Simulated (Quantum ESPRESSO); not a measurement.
# Band extrema and thermoelectric coefficients of GaAs, part 3 of 7

Wanted: the gap, valleys, effective masses and constant-relaxation-time transport of GaAs.

Quantum ESPRESSO 7.5; DFT PBEsol, scalar-relativistic, plane waves, GBRV ultrasoft pseudopotentials.

So far, gap on the ground-state mesh (eV): step 2 (a first look on a coarse mesh) 0.450; step 3 (relaxing the structure) 0.442. The relaxed cell has a = 5.656 Å (conventional setting).

**4. Ground state**

The self-consistent density of the unstrained cell, on which its band runs build.

Contents of scf.in:

```
&control
   calculation = 'scf'
   prefix = 'x'
   outdir = './tmp'
   pseudo_dir = './pseudo'
   tprnfor = .true.
   tstress = .true.
/
&system
   ibrav = 0
   nat = 2
   ntyp = 2
   ecutwfc = 45.0
   ecutrho = 270.0
   occupations = 'fixed'
   nbnd = 14
/
&electrons
   conv_thr = 1.0d-12
   mixing_beta = 0.7
   electron_maxstep = 100
/
ATOMIC_SPECIES
 As     74.9216  As.upf
 Ga     69.7230  Ga.upf
CELL_PARAMETERS angstrom
     0.000000000    2.827986475    2.827986475
     2.827986475    0.000000000    2.827986475
     2.827986475    2.827986475    0.000000000
ATOMIC_POSITIONS crystal
 As     0.000000000   0.000000000   0.000000000
 Ga     0.250000000   0.250000000   0.250000000
K_POINTS automatic
 10 10 10 0 0 0
```

On the command line:

```
$ OMP_NUM_THREADS=1 mpirun -n 4 pw.x -nk 4 -in scf.in > scf.out
```

The log of the run:

```text
[banner, memory and clock lines left out]
Program PWSCF v.7.5

     Message from routine setup:
     using ibrav=0 with symmetry is DISCOURAGED, use correct ibrav instead

     G-vector sticks info

     bravais-lattice index     =            0
     lattice parameter (alat)  =       7.5577  a.u.
     unit-cell volume          =     305.2520 (a.u.)^3
     number of atoms/cell      =            2
     number of atomic types    =            2
     number of electrons       =        24.00
     number of Kohn-Sham states=           14
     kinetic-energy cutoff     =      45.0000  Ry
     charge density cutoff     =     270.0000  Ry
     scf convergence threshold =      1.0E-12
     mixing beta               =       0.7000
     number of iterations used =            8  plain     mixing
     Exchange-correlation= SLA  PW   PSX  PSC
                           (   1   4  10   8   0   0   0)

     celldm(1)=   7.557727  celldm(2)=   0.000000  celldm(3)=   0.000000
     celldm(4)=   0.000000  celldm(5)=   0.000000  celldm(6)=   0.000000

     crystal axes: (cart. coord. in units of alat)
               a(1) = (   0.000000   0.707107   0.707107 )
               a(2) = (   0.707107   0.000000   0.707107 )
               a(3) = (   0.707107   0.707107   0.000000 )

     reciprocal axes: (cart. coord. in units 2 pi/alat)
               b(1) = ( -0.707107  0.707107  0.707107 )
               b(2) = (  0.707107 -0.707107  0.707107 )
               b(3) = (  0.707107  0.707107 -0.707107 )

     PseudoPot. # 1 for As read from file:
     ./pseudo/As.upf
     Pseudo is Ultrasoft + core correction, Zval =  5.0
     Using radial grid of  875 points,  6 beta functions with:
                l(1) =   0
                l(2) =   0
                l(3) =   1
                l(4) =   1
                l(5) =   2
                l(6) =   2
     Q(r) pseudized with  8 coefficients,  rinner =    1.300   1.300   1.300
                                                       1.300   1.300

     PseudoPot. # 2 for Ga read from file:
     ./pseudo/Ga.upf
     Pseudo is Ultrasoft + core correction, Zval = 19.0
     Using radial grid of  871 points,  6 beta functions with:
                l(1) =   0
                l(2) =   0
                l(3) =   1
                l(4) =   1
                l(5) =   2
                l(6) =   2
     Q(r) pseudized with  8 coefficients,  rinner =    1.250   1.250   1.250
                                                       1.250   1.250

     atomic species   valence    mass     pseudopotential
     As                5.00    74.92160     As( 1.00)
     Ga               19.00    69.72300     Ga( 1.00)

     24 Sym. Ops. (no inversion) found

   Cartesian axes

     site n.     atom                  positions (alat units)
         1        As     tau(   1) = (   0.0000000   0.0000000   0.0000000  )
         2        Ga     tau(   2) = (   0.3535534   0.3535534   0.3535534  )

     number of k points=    47
                       cart. coord. in units 2pi/alat
        k(    1) = (   0.0000000   0.0000000   0.0000000), wk =   0.0020000
        k(    2) = (   0.0707107   0.0707107  -0.0707107), wk =   0.0160000
        k(    3) = (   0.1414214   0.1414214  -0.1414214), wk =   0.0160000
        k(    4) = (   0.2121320   0.2121320  -0.2121320), wk =   0.0160000
        k(    5) = (   0.2828427   0.2828427  -0.2828427), wk =   0.0160000
        k(    6) = (  -0.3535534  -0.3535534   0.3535534), wk =   0.0080000
        k(    7) = (   0.1414214  -0.0000000   0.0000000), wk =   0.0120000
        k(    8) = (   0.2121320   0.0707107  -0.0707107), wk =   0.0480000
        k(    9) = (   0.2828427   0.1414214  -0.1414214), wk =   0.0480000
        k(   10) = (   0.3535534   0.2121320  -0.2121320), wk =   0.0480000
        k(   11) = (  -0.2828427  -0.4242641   0.4242641), wk =   0.0480000
        k(   12) = (  -0.2121320  -0.3535534   0.3535534), wk =   0.0480000
        k(   13) = (  -0.1414214  -0.2828427   0.2828427), wk =   0.0480000
        k(   14) = (  -0.0707107  -0.2121320   0.2121320), wk =   0.0480000
        k(   15) = (   0.0000000  -0.1414214   0.1414214), wk =   0.0240000
        k(   16) = (   0.2828427  -0.0000000   0.0000000), wk =   0.0120000
[...]
k(   40) = (   0.0000000  -0.2828427   0.4242641), wk =   0.0480000
        k(   41) = (  -0.1414214  -0.5656854   0.7071068), wk =   0.0480000
        k(   42) = (  -0.0707107  -0.4949747   0.6363961), wk =   0.0960000
        k(   43) = (   0.0000000  -0.4242641   0.5656854), wk =   0.0480000
        k(   44) = (  -0.7071068   0.1414214   0.0000000), wk =   0.0240000
        k(   45) = (  -0.1414214  -0.4242641   0.7071068), wk =   0.0480000
        k(   46) = (  -0.0707107  -0.3535534   0.6363961), wk =   0.0480000
        k(   47) = (  -0.7071068   0.2828427   0.0000000), wk =   0.0240000

     Dense  grid:    22995 G-vectors     FFT dimensions: (  40,  40,  40)

     Smooth grid:    12387 G-vectors     FFT dimensions: (  36,  36,  36)

     Initial potential from superposition of free atoms

     starting charge      22.9998, renormalised to      24.0000
     Starting wfcs are   16 randomized atomic wfcs

     per-process dynamical memory:    36.1 Mb

     Self-consistent Calculation

     iteration #  1     ecut=    45.00 Ry     beta= 0.70
     Davidson diagonalization with overlap
     ethr =  1.00E-02,  avg # of iterations =  3.2

     total energy              =    -450.67412487 Ry
     estimated scf accuracy    <       6.64556779 Ry

     iteration #  2     ecut=    45.00 Ry     beta= 0.70
     Davidson diagonalization with overlap
     ethr =  1.00E-02,  avg # of iterations =  3.0

     total energy              =    -454.29615990 Ry
     estimated scf accuracy    <       6.52057443 Ry

     iteration #  3     ecut=    45.00 Ry     beta= 0.70
     Davidson diagonalization with overlap
     ethr =  1.00E-02,  avg # of iterations =  2.1

     total energy              =    -455.02822163 Ry
     estimated scf accuracy    <       0.41387043 Ry

     iteration #  4     ecut=    45.00 Ry     beta= 0.70
     Davidson diagonalization with overlap
     ethr =  1.72E-03,  avg # of iterations =  2.1

     total energy              =    -455.00089683 Ry
     estimated scf accuracy    <       0.10516514 Ry

     iteration #  5     ecut=    45.00 Ry     beta= 0.70
     Davidson diagonalization with overlap
     ethr =  4.38E-04,  avg # of iterations =  2.0

     total energy              =    -455.02033842 Ry
     estimated scf accuracy    <       0.00181244 Ry

     iteration #  6     ecut=    45.00 Ry     beta= 0.70
     Davidson diagonalization with overlap
[...]
iteration # 17     ecut=    45.00 Ry     beta= 0.70
     Davidson diagonalization with overlap
     ethr =  1.00E-13,  avg # of iterations =  1.1

     End of self-consistent calculation

          k = 0.0000 0.0000 0.0000 (  1471 PWs)   bands (ev):

   -86.9822 -86.9822 -86.9822  -7.5956  -7.5956  -7.5956  -7.5151  -7.5151
    -5.6088   7.1401   7.1401   7.1401   7.5820  10.8404

          k = 0.0707 0.0707-0.0707 (  1528 PWs)   bands (ev):

   -86.9832 -86.9828 -86.9828  -7.6049  -7.5933  -7.5933  -7.5153  -7.5153
    -5.4905   5.6020   6.9801   6.9801   8.5660  11.0777

          k = 0.1414 0.1414-0.1414 (  1540 PWs)   bands (ev):

   -86.9833 -86.9830 -86.9830  -7.6275  -7.5874  -7.5874  -7.5152  -7.5152
    -5.1509   3.8152   6.6360   6.6360   8.6620  11.5393

          k = 0.2121 0.2121-0.2121 (  1552 PWs)   bands (ev):

   -86.9837 -86.9830 -86.9830  -7.6526  -7.5812  -7.5812  -7.5140  -7.5140
    -4.6425   2.1985   6.3009   6.3009   8.3749  11.7869

          k = 0.2828 0.2828-0.2828 (  1549 PWs)   bands (ev):

   -86.9836 -86.9831 -86.9831  -7.6711  -7.5772  -7.5772  -7.5120  -7.5120
    -4.0998   0.9669   6.0746   6.0746   8.1458  11.7702

          k =-0.3536-0.3536 0.3536 (  1538 PWs)   bands (ev):

   -86.9833 -86.9830 -86.9830  -7.6779  -7.5759  -7.5759  -7.5110  -7.5110
    -3.8329   0.4670   5.9959   5.9959   8.0646  11.7300

          k = 0.1414-0.0000 0.0000 (  1523 PWs)   bands (ev):

   -86.9831 -86.9827 -86.9827  -7.6103  -7.5911  -7.5911  -7.5170  -7.5138
    -5.4512   5.5566   6.6799   6.6799   9.1092  10.3434

          k = 0.2121 0.0707-0.0707 (  1541 PWs)   bands (ev):

   -86.9833 -86.9830 -86.9830  -7.6284  -7.5863  -7.5852  -7.5188  -7.5127
    -5.1851   4.2151   6.2794   6.3377   9.4931  10.4280

          k = 0.2828 0.1414-0.1414 (  1553 PWs)   bands (ev):

   -86.9835 -86.9832 -86.9831  -7.6507  -7.5810  -7.5786  -7.5191  -7.5114
    -4.7296   2.6613   5.8937   5.9536   9.2815  11.0735

          k = 0.3536 0.2121-0.2121 (  1559 PWs)   bands (ev):

   -86.9836 -86.9832 -86.9832  -7.6696  -7.5768  -7.5742  -7.5171  -7.5102
    -4.1819   1.3348   5.4813   5.7815   9.0304  11.3738

          k =-0.2828-0.4243 0.4243 (  1543 PWs)   bands (ev):

   -86.9833 -86.9831 -86.9831  -7.6791  -7.5747  -7.5727  -7.5141  -7.5105
    -3.7857   0.5725   5.2035   5.7882   8.8934  11.4505

          k =-0.2121-0.3536 0.3536 (  1551 PWs)   bands (ev):

   -86.9834 -86.9832 -86.9831  -7.6768  -7.5747  -7.5740  -7.5129  -7.5122
    -3.8787   0.7415   5.1051   5.9672   8.9055  11.6077

          k =-0.1414-0.2828 0.2828 (  1562 PWs)   bands (ev):

   -86.9837 -86.9834 -86.9831  -7.6630  -7.5781  -7.5768  -7.5159  -7.5123
    -4.3660   1.7386   5.2123   6.2853   9.0587  11.8628

          k =-0.0707-0.2121 0.2121 (  1557 PWs)   bands (ev):

   -86.9835 -86.9832 -86.9832  -7.6415  -7.5845  -7.5815  -7.5174  -7.5132
    -4.8999   3.1565   5.5517   6.6686   9.2728  11.5531

          k = 0.0000-0.1414 0.1414 (  1538 PWs)   bands (ev):

   -86.9832 -86.9830 -86.9829  -7.6192  -7.5906  -7.5877  -7.5168  -7.5141
    -5.2983   4.6166   6.1874   6.9688   9.1633  10.9825

          k = 0.2828-0.0000 0.0000 (  1535 PWs)   bands (ev):

   -86.9832 -86.9829 -86.9829  -7.6434  -7.5789  -7.5789  -7.5229  -7.5105
    -4.9978   3.8444   5.8367   5.8367   9.3879  10.3754

          k = 0.3536 0.0707-0.0707 (  1551 PWs)   bands (ev):

[...]
k = 0.4243 0.1414-0.1414 (  1567 PWs)   bands (ev):

[...]
k =-0.2121-0.4950 0.4950 (  1559 PWs)   bands (ev):

[...]
k =-0.1414-0.4243 0.4243 (  1555 PWs)   bands (ev):

[...]
k =-0.0707-0.3536 0.3536 (  1556 PWs)   bands (ev):

[...]
k = 0.0000-0.2828 0.2828 (  1554 PWs)   bands (ev):

[...]
k = 0.4243 0.0000-0.0000 (  1572 PWs)   bands (ev):

[...]
k = 0.4950 0.0707-0.0707 (  1565 PWs)   bands (ev):

[...]
k =-0.1414-0.5657 0.5657 (  1560 PWs)   bands (ev):

[...]
k =-0.0707-0.4950 0.4950 (  1563 PWs)   bands (ev):

[...]
k =-0.0000-0.4243 0.4243 (  1554 PWs)   bands (ev):

[...]
k = 0.5657-0.0000 0.0000 (  1584 PWs)   bands (ev):

[...]
k =-0.0707-0.6364 0.6364 (  1567 PWs)   bands (ev):

[...]
k = 0.0000-0.5657 0.5657 (  1558 PWs)   bands (ev):

[...]
k =-0.7071 0.0000 0.0000 (  1588 PWs)   bands (ev):

[...]
k = 0.2828 0.1414 0.0000 (  1549 PWs)   bands (ev):

[...]
k = 0.3536 0.2121-0.0707 (  1555 PWs)   bands (ev):

[...]
k =-0.2828-0.4243 0.5657 (  1561 PWs)   bands (ev):

[...]
k =-0.2121-0.3536 0.4950 (  1548 PWs)   bands (ev):

[...]
k = 0.4243 0.1414-0.0000 (  1561 PWs)   bands (ev):

[...]
k =-0.2121-0.4950 0.6364 (  1562 PWs)   bands (ev):

[...]
k =-0.1414-0.4243 0.5657 (  1552 PWs)   bands (ev):

[...]
k =-0.0707-0.3536 0.4950 (  1554 PWs)   bands (ev):

[...]
k = 0.0000-0.2828 0.4243 (  1556 PWs)   bands (ev):

   -86.9834 -86.9834 -86.9831  -7.6781  -7.5715  -7.5656  -7.5216  -7.5112
[...]
k =-0.1414-0.5657 0.7071 (  1558 PWs)   bands (ev):

   -86.9835 -86.9833 -86.9832  -7.6980  -7.5562  -7.5524  -7.5341  -7.5048
[...]
k =-0.0707-0.4950 0.6364 (  1566 PWs)   bands (ev):

   -86.9836 -86.9835 -86.9833  -7.6991  -7.5592  -7.5511  -7.5307  -7.5070
[...]
k = 0.0000-0.4243 0.5657 (  1564 PWs)   bands (ev):

   -86.9836 -86.9834 -86.9832  -7.6945  -7.5644  -7.5536  -7.5255  -7.5106
    -3.1680   0.5689   3.2086   4.6711   9.8461  12.5162

          k =-0.7071 0.1414 0.0000 (  1564 PWs)   bands (ev):

   -86.9836 -86.9834 -86.9833  -7.7056  -7.5516  -7.5483  -7.5359  -7.5040
    -3.0710   0.3559   4.1105   4.1756   9.2335   9.4626

          k =-0.1414-0.4243 0.7071 (  1562 PWs)   bands (ev):

   -86.9835 -86.9835 -86.9832  -7.6927  -7.5653  -7.5541  -7.5263  -7.5096
    -3.3129   0.7447   3.5197   4.4596  10.9660  11.2783

          k =-0.0707-0.3536 0.6364 (  1566 PWs)   bands (ev):

   -86.9836 -86.9835 -86.9832  -7.6946  -7.5655  -7.5522  -7.5253  -7.5110
    -3.1329   0.5568   3.3757   4.2348  11.1217  11.7185

          k =-0.7071 0.2828 0.0000 (  1572 PWs)   bands (ev):

   -86.9837 -86.9835 -86.9833  -7.6981  -7.5622  -7.5501  -7.5280  -7.5093
    -3.0376   0.4643   3.6471   3.8179  10.9711  11.1322

     highest occupied, lowest unoccupied level (ev):     7.1401    7.5820

!    total energy              =    -455.02135324 Ry
     estimated scf accuracy    <          1.4E-13 Ry

     The total energy is the sum of the following terms:
     one-electron contribution =    -407.22896144 Ry
     hartree contribution      =     211.35049210 Ry
     xc contribution           =     -79.30741772 Ry
     ewald contribution        =    -179.83546618 Ry

     convergence has been achieved in  17 iterations

     Forces acting on atoms (cartesian axes, Ry/au):

     atom    1 type  1   force =    -0.00000000   -0.00000000    0.00000000
     atom    2 type  2   force =     0.00000000   -0.00000000   -0.00000000

     Total force =     0.000000     Total SCF correction =     0.000000

     Computing stress (Cartesian axis) and pressure

          total   stress  (Ry/bohr**3)                   (kbar)     P=        0.02
   0.00000016   0.00000000   0.00000000            0.02        0.00        0.00
   0.00000000   0.00000016   0.00000000            0.00        0.02        0.00
   0.00000000   0.00000000   0.00000016            0.00        0.00        0.02

     XML data file, charge density, pseudopotentials, collected wavefunctions
```

Run time: 13 s. Hardware: 4 MPI ranks of Arm Neoverse V1, shared host; peak memory 0.08 GiB.

This step gave:

```yaml
pressure: 0.002 GPa
```

At this level the gap is 0.44 eV on the k-mesh of the self-consistent run, which can miss the band edges.

[end of part 3 of 7]

[Launcher and loader lines and one remark on files are left out of these logs.]

[Logs are printed without paths, hosts, clocks, repeated set-up lines and the standing remarks that a program may print on its own settings, such as how far it seeks lower states.]

[Hosts, paths, dates, database ids (printed as entryN), source tags and the programs' standing remarks are cut or masked in the printed files.]
